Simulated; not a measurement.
# Al(111) with 4 layers of random Al-Mo, 2x2: scattering by chemical disorder

Aim: the residual resistivity of a random alloy, from Al(111) with 4 layers of random Al-Mo, 2x2 and longer regions.

Main program and level: unnamed code; plane-wave DFT, PBE, PAW files; ballistic transport by layer matching (Landauer), zero bias; PAW set soft_1.

## (1) Set-up

The cell holds 40 atoms: 32 Al and 8 Mo. Its edges and angles: a = 5.725 Å, b = 5.725 Å, c = 23.429 Å, α = 93.5°, β = 86.5°, γ = 120.0°. It derives from Al. Regions: lead, 24 atoms (24 Al); scattering region, 16 atoms (8 Mo and 8 Al). The structure is stacked along c, and the current runs across the ab planes.

## (2) With 4 alloy layers

In 4 layers a share of 0.5 of the sites is given to Mo at random. The layers about the cell's end stay perfect and serve as the lead. Disorder leaves little or no symmetry, which makes such runs dear. Energies from -0.05 to 0.05 eV in steps of 0.05 eV are too few for the program's thermal sum, so it prints no conductance; for a metal the transmission near the Fermi level serves, at a fraction of the cost.

input.yaml

```yaml
crystal:
  lattice:
    - [5.7246940741, 0.0, 0.0]
    - [-2.862347037, 4.957730497, 0.0]
    - [1.4311735185, -0.8262884162, 23.3709656917]
  atoms:
    - { symbol: Al, position: [0.9916666667, 0.0083333333, 0.05] }
    - { symbol: Al, position: [0.9916666667, 0.5083333333, 0.05] }
    - { symbol: Al, position: [0.4916666667, 0.0083333333, 0.05] }
    - { symbol: Al, position: [0.4916666667, 0.5083333333, 0.05] }
    - { symbol: Al, position: [0.1416666667, 0.3583333333, 0.15] }
    - { symbol: Al, position: [0.1416666667, 0.8583333333, 0.15] }
    - { symbol: Al, position: [0.6416666667, 0.3583333333, 0.15] }
    - { symbol: Al, position: [0.6416666667, 0.8583333333, 0.15] }
    - { symbol: Al, position: [0.2916666667, 0.2083333333, 0.25] }
    - { symbol: Al, position: [0.2916666667, 0.7083333333, 0.25] }
    - { symbol: Al, position: [0.7916666667, 0.2083333333, 0.25] }
    - { symbol: Al, position: [0.7916666667, 0.7083333333, 0.25] }
    - { symbol: Mo, position: [0.9416666667, 0.0583333333, 0.35] }
    - { symbol: Al, position: [0.9416666667, 0.5583333333, 0.35] }
    - { symbol: Al, position: [0.4416666667, 0.0583333333, 0.35] }
    - { symbol: Al, position: [0.4416666667, 0.5583333333, 0.35] }
    - { symbol: Mo, position: [0.0916666667, 0.4083333333, 0.45] }
    - { symbol: Al, position: [0.0916666667, 0.9083333333, 0.45] }
    - { symbol: Mo, position: [0.5916666667, 0.4083333333, 0.45] }
    - { symbol: Mo, position: [0.5916666667, 0.9083333333, 0.45] }
    - { symbol: Mo, position: [0.2416666667, 0.2583333333, 0.55] }
    - { symbol: Al, position: [0.2416666667, 0.7583333333, 0.55] }
    - { symbol: Al, position: [0.7416666667, 0.2583333333, 0.55] }
    - { symbol: Al, position: [0.7416666667, 0.7583333333, 0.55] }
    - { symbol: Mo, position: [0.8916666667, 0.1083333333, 0.65] }
    - { symbol: Mo, position: [0.8916666667, 0.6083333333, 0.65] }
    - { symbol: Al, position: [0.3916666667, 0.1083333333, 0.65] }
    - { symbol: Mo, position: [0.3916666667, 0.6083333333, 0.65] }
    - { symbol: Al, position: [0.0416666667, 0.4583333333, 0.75] }
    - { symbol: Al, position: [0.0416666667, 0.9583333333, 0.75] }
    - { symbol: Al, position: [0.5416666667, 0.4583333333, 0.75] }
    - { symbol: Al, position: [0.5416666667, 0.9583333333, 0.75] }
    - { symbol: Al, position: [0.1916666667, 0.3083333333, 0.85] }
    - { symbol: Al, position: [0.1916666667, 0.8083333333, 0.85] }
    - { symbol: Al, position: [0.6916666667, 0.3083333333, 0.85] }
    - { symbol: Al, position: [0.6916666667, 0.8083333333, 0.85] }
    - { symbol: Al, position: [0.8416666667, 0.1583333333, 0.95] }
    - { symbol: Al, position: [0.8416666667, 0.6583333333, 0.95] }
    - { symbol: Al, position: [0.3416666667, 0.1583333333, 0.95] }
    - { symbol: Al, position: [0.3416666667, 0.6583333333, 0.95] }
kpoints:
  mp_grid: { grid: [5, 5, 1] }
hamiltonian:
  xc: pbe
  pseudopotentials: { kind: paw, paw: { folder: soft_1 } }
scf:
  occupations: { method: fermi_dirac, width: 0.1 }
output:
  transmission:
    leads: [[0, 4]]
    kmesh: [10, 10]
    e_range: [-0.05, 0.05]
    de: 0.05
  write_potential: true
  write_density: true
  volumetric_format: npy
```

Run with:

```console
$ dft run input.yaml --threads 4 --pin off --max-ram 15360MiB --backend cpu --events-out ev --progress --plain --runs-dir out
```

Numbers of over 12 decimals in the logs are rounded to 6 here.

Log:

```text
Engine: dft, aarch64-unknown-linux-gnu
Pseudopotentials: kind: paw
Pseudopotential: Al, paw, valence charge 3, recommended cutoff 420 eV (normal), soft_1/Al.paw
Pseudopotential: Mo, paw, valence charge 14, recommended cutoff 420 eV (normal), soft_1/Mo.paw
Functional definition: PBE
  parameter kappa = 0.804
  parameter beta = 0.066725
  exchange = pbe_x(kappa = kappa, mu = beta*pi^2/3)
  correlation = pbe_c(beta = beta)
Crystal: 40 atoms, lattice volume = 663.303 Å³
Basis set: ecut = 420 eV, 13043 PW (Γ)
Bands: 144, of which v1, the nominal top of the filled ones, is band 104 counted from 1 (103 counted from 0)
Symmetry: 1 space group operations
Space group: P1 (ITA 1), of the structure as read, at distance tolerance 8.7e-5 Å
k-points: 13 of 25 (time reversal used)
Non-local potential: Al, projectors of the file, l = 0: 2, l = 1: 2, l = 2: 1
Non-local potential: Mo, projectors of the file, l = 0: 3, l = 1: 2, l = 2: 2, l = 3: 1
PAW form: soft (Blöchl's): semilocal exchange-correlation on the pseudo side does not see the compensation charge
PAW one-centre angular grid: Al, 110 points (default); XC on 64 Gauss nodes
PAW one-centre angular grid: Mo, 590 points (default); XC on 64 Gauss nodes
Initial density: superposition of atomic densities (chi_scale 0.1, normalization cell, long waves of neutral atoms (reshape's long-wave potential 7.59 eV rms, cloud 2.75 Å wide))
Initial wavefunctions: pseudopotential atomic-orbital guess
Functional: x = pbe(κ = 0.804, μ = 0.219515), c = pbe(β = 0.066725)
SCF iter   1: F=—  HF=-56870.124156 eV  |F-HF|=—  |Δ(HF+E_count)|=         —  Δρ=9.22e-2  dr2=4.31e2  ethr=3.10e-3  ⟨swp⟩=6.1  Hψ=7805  notcnv=0  defer=1
preconditioner: auto → Kerker (q_TF=auto, 2.249 Å⁻¹)  [metal: Δε(μ)=0.011 eV  Ē_g=5.859 eV  σ=0.100 eV  W_gap=0.03  n_scr=122 (ndim 8)  ℏωp=17.3 eV  f_vac=0.000  D(μ)=21.99/eV (n_scr^D=160)]
SCF iter   2: F=—  HF=-56853.063026 eV  |F-HF|=—  |Δ(HF+E_count)|=    1.71e1  Δρ=4.23e-2  dr2=6.23e1  ethr=3.10e-3  ⟨swp⟩=3.0  Hψ=4272  notcnv=0  defer=20
SCF iter   3: F=—  HF=-56849.746568 eV  |F-HF|=—  |Δ(HF+E_count)|=    3.32e0  Δρ=1.04e-2  dr2=8.06e0  ethr=3.10e-3  ⟨swp⟩=5.4  Hψ=5152  notcnv=0  defer=27
SCF iter   4: F=—  HF=-56849.639793 eV  |F-HF|=—  |Δ(HF+E_count)|=   1.07e-1  Δρ=6.90e-3  dr2=1.22e0  ethr=3.10e-3  ⟨swp⟩=1.9  Hψ=2095  notcnv=0  defer=29
SCF iter   5: F=—  HF=-56849.571619 eV  |F-HF|=—  |Δ(HF+E_count)|=   6.82e-2  Δρ=2.74e-3  dr2=2.76e-1  ethr=5.85e-4  ⟨swp⟩=1.5  Hψ=1994  notcnv=0  defer=31
SCF iter   6: F=—  HF=-56849.558934 eV  |F-HF|=—  |Δ(HF+E_count)|=   1.27e-2  Δρ=1.03e-3  dr2=4.97e-2  ethr=1.33e-4  ⟨swp⟩=1.0  Hψ=1840  notcnv=0  defer=31
SCF iter   7: F=—  HF=-56849.557231 eV  |F-HF|=—  |Δ(HF+E_count)|=   1.70e-3  Δρ=1.38e-4  dr2=1.25e-3  ethr=2.39e-5  ⟨swp⟩=1.0  Hψ=1840  notcnv=0  defer=31
SCF iter   8: F=—  HF=-56849.557217 eV  |F-HF|=—  |Δ(HF+E_count)|=   1.35e-5  Δρ=2.00e-5  dr2=1.16e-5  ethr=6.00e-7  ⟨swp⟩=1.1  Hψ=1841  notcnv=0  defer=31
SCF iter   9: F=—  HF=-56849.557363 eV  |F-HF|=—  |Δ(HF+E_count)|=   1.46e-4  Δρ=6.05e-6  dr2=5.21e-7  ethr=5.56e-9  ⟨swp⟩=2.0  Hψ=2439  notcnv=0  defer=31
SCF iter  10: F=-56849.557363 eV  HF=-56849.557363 eV  |F-HF|=1.70e-8  |Δ(HF+E_count)|=   8.45e-8  Δρ=1.03e-6  dr2=1.95e-8  ethr=4.81e-11  ⟨swp⟩=12.8  Hψ=5657  notcnv=0
SCF 1 converged in 10 iterations: F = -56849.557363 eV  dr2 = 1.95e-8
  greatest PAW one-centre occupation: 0.999 electrons in one spin orbital (limit 2), on the Mo atom at site 16 (counted from 0), in its partial waves of l = 0
transmission: 178 of 1768 steps passed
transmission: 354 of 1768 steps passed
[...]
transmission: 1768 of 1768 steps passed
SCF converged after 10 iterations
Free energy (F): -56849.557363 eV
Harris-Foulkes:  -56849.557363 eV  (|F-HF|=1.70e-8)
Internal energy: -56848.803073 eV  (E = F + TS)
E sigma→0 (E₀):  -56849.180218 eV
Entropy (-TS):   -0.754290 eV (-18.857 meV/atom)
Fermi energy:    10.163590 eV
--- Per-component energies (eV) ---
  E_band       = -1072.689627
  E_kinetic    = 4073.224071
  E_local      = -47008.789038  (includes V_loc(G=0)·N_el)
  E_nonlocal   = 1510.977018
  E_hartree    = 22208.750787
  E_xc         = -2604.728663
  E_vxc        = -2676.318623  (∫ρ·V_xc dr)
  E_paw        = -40716.165186  (= ΣΔE_a)
  E_vpaw       = -1389.319045  (= ΣTr[D̂ρ^β])
  E_aug_tail   = 0.000373  (compensation charges beyond the density's cutoff)
  E_ewald      = 5687.927566
  E_smearing   = -0.754290  (= −TS)
  E_closure    = -0.000000  (closes the sum)
  Σ components = -56849.557363   (vs F -56849.557363, Δ=0.00e0)
--- Band table (eV; the first three rows and the last of 13) ---
  k-point 0: bands = [... 100 lower, 9.6483, 9.7788, 9.9035, 9.9494, 10.0248, 10.1208, 10.2071, 10.3472, ... 36 higher]
  k-point 1: bands = [... 100 lower, 9.7081, 9.7850, 9.8381, 9.9600, 10.0490, 10.1625, 10.2451, 10.3908, ... 36 higher]
  k-point 2: bands = [... 100 lower, 9.9394, 10.0000, 10.1201, 10.2234, 10.2746, 10.3273, 10.3724, 10.4519, ... 36 higher]
  k-point 12: bands = [... 100 lower, 9.8340, 9.9256, 10.0275, 10.1374, 10.2240, 10.2496, 10.3338, 10.3879, ... 36 higher]
--- Transmission ---
  basis      : 253 plane waves across, 34 finite elements along
  points     : 52, standing for a mesh of 10 x 10
  energies   : 3 from -0.050000 to 0.050000 eV about the Fermi level, 0.050000 eV apart; the leads are filled to 0.000000 eV, and channels, transmission and decay are at 0.000000 eV
  crystal 0  : Al4, at the sites [0, 4], period 2.3371 Å, over 14.02 Å; its Hamiltonian steps by up to 36.8 meV: too much for a lead, lay more layers or, if its atoms are ordered, name the step of that order
    offset         : up to 0.0000 Å between an atom of the period and one for which it stands
    channels       : 5.590000e0 a spin
    conductance    : none, the energies end too early or step too widely for 300 K: set another output.transmission.e_range or a lower de, or, where they end at an eighth of basis.ecutwfc, a higher one
  junction   : crystal 0 to crystal 0, 0.70 to 21.73 Å
    transmission   : 1.719727e0 a spin
    conductance    : none, the energies end too early or step too widely for 300 K: set another output.transmission.e_range or a lower de, or, where they end at an eighth of basis.ecutwfc, a higher one
```

Run time: 6.2 min. Hardware: 4 threads of Arm Neoverse V1, shared host; peak memory 2.4 GiB; 24 min of CPU time.

The column dr2 measures how far the density is from self-consistency, as an energy; F and HF (Harris–Foulkes) agree once it is small.

Numbers from this step:

| Quantity | Value |
| --- | --- |
| free energy | -56849.5574 eV |
| energy at zero smearing | -56849.1802 eV |
| Fermi energy | 10.16 eV |
| cell area | 28.38 Å² |
| transmission per spin nearest the Fermi level | 1.720 |
| open channels per spin nearest the Fermi level | 5.59 |
| step of the lead's potential | 36.8 meV |

Per spin. Table of transmission, zone mean by energy, zero at the Fermi level:

| energy (eV) | transmission, zone mean |
| --- | --- |
| -0.0500 | 1.66 |
| 0.0000 | 1.72 |
| 0.0500 | 1.79 |

Per spin. Open channels, zone mean, lead against energy, zero at the Fermi level:

| energy (eV) | open channels, zone mean, lead |
| --- | --- |
| -0.0500 | 5.29 |
| 0.0000 | 5.59 |
| 0.0500 | 5.59 |

Transmission over k1 and k2. At 0.0000 eV from the Fermi level.

Ten even steps from '0' (0.63) to '9' (2.51):
```
7965656044
3764454354
4577567532
4765866755
4768797867
4557668567
4235765775
3453454467
7440656569
8841656148
```
Columns: k1 (b1) from -0.5 to 0.4; rows upwards: k2 (b2) from -0.5 to 0.4.

Open channels over k1 and k2. At 0.0000 eV from the Fermi level.

Ten even steps from '0' (3.00) to '9' (8.00):
```
4669664020
2648846222
2988888920
4688668864
2648686846
4468866886
2029888889
2222648846
4020466966
2422424224
```
Columns: k1 (b1) from -0.5 to 0.4; rows upwards: k2 (b2) from -0.5 to 0.4.

Over the solved energies the transmission per spin lies between 1.66 and 1.79, out of 5.49 channels of the lead on average (up to 5.59). The log calls the step of a lead's potential too much.

## (3) With 8 alloy layers

In 8 layers a share of 0.5 of the sites is given to Mo at random. A fresh draw is used; the growth of the resistance with length is what counts.

System of this step: Al(111) with 8 layers of random Al-Mo, 2x2. The cell holds 56 atoms: 40 Al and 16 Mo. Its edges and angles: a = 5.725 Å, b = 5.725 Å, c = 32.761 Å, α = 87.5°, β = 92.5°, γ = 120.0°. It derives from Al. Regions: lead, 24 atoms (24 Al); scattering region, 32 atoms (16 Al and 16 Mo). The structure is stacked along c, and the current runs across the ab planes.

input.yaml

```yaml
crystal:
  lattice:
    - [5.7246940741, 0.0, 0.0]
    - [-2.862347037, 4.957730497, 0.0]
    - [-1.4311735185, 0.8262884162, 32.7193519684]
  atoms:
    - { symbol: Al, position: [0.005952381, 0.994047619, 0.0357142857] }
    - { symbol: Al, position: [0.005952381, 0.494047619, 0.0357142857] }
    - { symbol: Al, position: [0.505952381, 0.994047619, 0.0357142857] }
    - { symbol: Al, position: [0.505952381, 0.494047619, 0.0357142857] }
    - { symbol: Al, position: [0.1845238095, 0.3154761905, 0.1071428571] }
    - { symbol: Al, position: [0.1845238095, 0.8154761905, 0.1071428571] }
    - { symbol: Al, position: [0.6845238095, 0.3154761905, 0.1071428571] }
    - { symbol: Al, position: [0.6845238095, 0.8154761905, 0.1071428571] }
    - { symbol: Al, position: [0.3630952381, 0.1369047619, 0.1785714286] }
    - { symbol: Al, position: [0.3630952381, 0.6369047619, 0.1785714286] }
    - { symbol: Al, position: [0.8630952381, 0.1369047619, 0.1785714286] }
    - { symbol: Al, position: [0.8630952381, 0.6369047619, 0.1785714286] }
    - { symbol: Al, position: [0.0416666667, 0.9583333333, 0.25] }
    - { symbol: Al, position: [0.0416666667, 0.4583333333, 0.25] }
    - { symbol: Al, position: [0.5416666667, 0.9583333333, 0.25] }
    - { symbol: Mo, position: [0.5416666667, 0.4583333333, 0.25] }
    - { symbol: Mo, position: [0.2202380952, 0.2797619048, 0.3214285714] }
    - { symbol: Al, position: [0.2202380952, 0.7797619048, 0.3214285714] }
    - { symbol: Mo, position: [0.7202380952, 0.2797619048, 0.3214285714] }
    - { symbol: Al, position: [0.7202380952, 0.7797619048, 0.3214285714] }
    - { symbol: Mo, position: [0.3988095238, 0.1011904762, 0.3928571429] }
    - { symbol: Mo, position: [0.3988095238, 0.6011904762, 0.3928571429] }
    - { symbol: Al, position: [0.8988095238, 0.1011904762, 0.3928571429] }
    - { symbol: Mo, position: [0.8988095238, 0.6011904762, 0.3928571429] }
    - { symbol: Al, position: [0.0773809524, 0.9226190476, 0.4642857143] }
    - { symbol: Al, position: [0.0773809524, 0.4226190476, 0.4642857143] }
    - { symbol: Al, position: [0.5773809524, 0.9226190476, 0.4642857143] }
    - { symbol: Mo, position: [0.5773809524, 0.4226190476, 0.4642857143] }
    - { symbol: Mo, position: [0.255952381, 0.244047619, 0.5357142857] }
    - { symbol: Mo, position: [0.255952381, 0.744047619, 0.5357142857] }
    - { symbol: Mo, position: [0.755952381, 0.244047619, 0.5357142857] }
    - { symbol: Mo, position: [0.755952381, 0.744047619, 0.5357142857] }
    - { symbol: Al, position: [0.4345238095, 0.0654761905, 0.6071428571] }
    - { symbol: Al, position: [0.4345238095, 0.5654761905, 0.6071428571] }
    - { symbol: Mo, position: [0.9345238095, 0.0654761905, 0.6071428571] }
    - { symbol: Mo, position: [0.9345238095, 0.5654761905, 0.6071428571] }
    - { symbol: Mo, position: [0.1130952381, 0.8869047619, 0.6785714286] }
    - { symbol: Al, position: [0.1130952381, 0.3869047619, 0.6785714286] }
    - { symbol: Al, position: [0.6130952381, 0.8869047619, 0.6785714286] }
    - { symbol: Al, position: [0.6130952381, 0.3869047619, 0.6785714286] }
    - { symbol: Al, position: [0.2916666667, 0.2083333333, 0.75] }
    - { symbol: Al, position: [0.2916666667, 0.7083333333, 0.75] }
    - { symbol: Mo, position: [0.7916666667, 0.2083333333, 0.75] }
    - { symbol: Mo, position: [0.7916666667, 0.7083333333, 0.75] }
    - { symbol: Al, position: [0.4702380952, 0.0297619048, 0.8214285714] }
    - { symbol: Al, position: [0.4702380952, 0.5297619048, 0.8214285714] }
    - { symbol: Al, position: [0.9702380952, 0.0297619048, 0.8214285714] }
    - { symbol: Al, position: [0.9702380952, 0.5297619048, 0.8214285714] }
    - { symbol: Al, position: [0.1488095238, 0.8511904762, 0.8928571429] }
    - { symbol: Al, position: [0.1488095238, 0.3511904762, 0.8928571429] }
    - { symbol: Al, position: [0.6488095238, 0.8511904762, 0.8928571429] }
    - { symbol: Al, position: [0.6488095238, 0.3511904762, 0.8928571429] }
    - { symbol: Al, position: [0.3273809524, 0.1726190476, 0.9642857143] }
    - { symbol: Al, position: [0.3273809524, 0.6726190476, 0.9642857143] }
    - { symbol: Al, position: [0.8273809524, 0.1726190476, 0.9642857143] }
    - { symbol: Al, position: [0.8273809524, 0.6726190476, 0.9642857143] }
kpoints:
  mp_grid: { grid: [5, 5, 1] }
hamiltonian:
  xc: pbe
  pseudopotentials: { kind: paw, paw: { folder: soft_1 } }
scf:
  occupations: { method: fermi_dirac, width: 0.1 }
output:
  transmission:
    leads: [[0, 4]]
    kmesh: [10, 10]
    e_range: [-0.05, 0.05]
    de: 0.05
  write_potential: true
  write_density: true
  volumetric_format: npy
```

Log:

```text
[...]
Crystal: 56 atoms, lattice volume = 928.624 Å³
Basis set: ecut = 420 eV, 18271 PW (Γ)
Bands: 228, of which v1, the nominal top of the filled ones, is band 172 counted from 1 (171 counted from 0)
Symmetry: 1 space group operations
[...]
k-points: 13 of 25 (time reversal used)
[...]
SCF iter   1: F=—  HF=-100826.474899 eV  |F-HF|=—  |Δ(HF+E_count)|=         —  Δρ=9.20e-2  dr2=5.85e2  ethr=3.10e-3  ⟨swp⟩=6.1  Hψ=11839  notcnv=0  defer=3
[...]
SCF iter  10: F=-100797.727906 eV  HF=-100797.727906 eV  |F-HF|=9.30e-9  |Δ(HF+E_count)|=   2.88e-8  Δρ=3.34e-7  dr2=9.73e-9  ethr=2.91e-11  ⟨swp⟩=10.7  Hψ=8270  notcnv=0
SCF 1 converged in 10 iterations: F = -100797.727906 eV  dr2 = 9.73e-9
[...]
transmission: 262 of 2600 steps passed
transmission: 522 of 2600 steps passed
[...]
transmission: 2600 of 2600 steps passed
SCF converged after 10 iterations
Free energy (F): -100797.727906 eV
[...]
Internal energy: -100796.570767 eV  (E = F + TS)
E sigma→0 (E₀):  -100797.149336 eV
Entropy (-TS):   -1.157139 eV (-20.663 meV/atom)
Fermi energy:    11.136067 eV
[...]
--- Band table (eV; the first three rows and the last of 13) ---
  k-point 0: bands = [... 168 lower, 10.7572, 10.8002, 10.8675, 10.9564, 11.0335, 11.1272, 11.1327, 11.2537, ... 52 higher]
  k-point 1: bands = [... 168 lower, 10.8191, 10.8906, 10.9332, 11.0182, 11.0497, 11.1581, 11.1683, 11.2512, ... 52 higher]
  k-point 2: bands = [... 168 lower, 11.0273, 11.0642, 11.1343, 11.2077, 11.2424, 11.2854, 11.3356, 11.3851, ... 52 higher]
  k-point 12: bands = [... 168 lower, 10.9785, 10.9997, 11.0608, 11.1315, 11.1596, 11.2140, 11.2653, 11.3299, ... 52 higher]
--- Transmission ---
  basis      : 253 plane waves across, 50 finite elements along
  points     : 52, standing for a mesh of 10 x 10
[...]
channels       : 5.590000e0 a spin
[...]
junction   : crystal 0 to crystal 0, 0.70 to 31.08 Å
    transmission   : 1.038052e0 a spin
[...]
```

It took 10 min on 4 threads; peak memory 4.8 GiB; 38 min of CPU time.

This step gave:

```yaml
free_energy: -100797.7279 eV
energy_at_zero_smearing: -100797.1493 eV
fermi_energy: 11.14 eV
transmission_per_spin_nearest_the_fermi_level: 1.038
step_of_the_lead_s_potential: 30.4 meV
```

Per spin. The transmission, zone mean by energy, zero at the Fermi level:

| energy (eV) | transmission, zone mean |
| --- | --- |
| -0.0500 | 1.03 |
| 0.0000 | 1.04 |
| 0.0500 | 1.05 |

Over the solved energies the transmission per spin lies between 1.03 and 1.05, out of 5.53 channels of the lead on average (up to 5.59). The log calls the step of a lead's potential too much.

(Part 1 of 2 ends here.)

[Logs are printed without paths, hosts, clocks, repeated set-up lines and the standing remarks that a program may print on its own settings, such as how far it seeks lower states.]

[Hosts, paths, dates, database ids (printed as entryN), source tags and the programs' standing remarks are cut or masked in the printed files.]
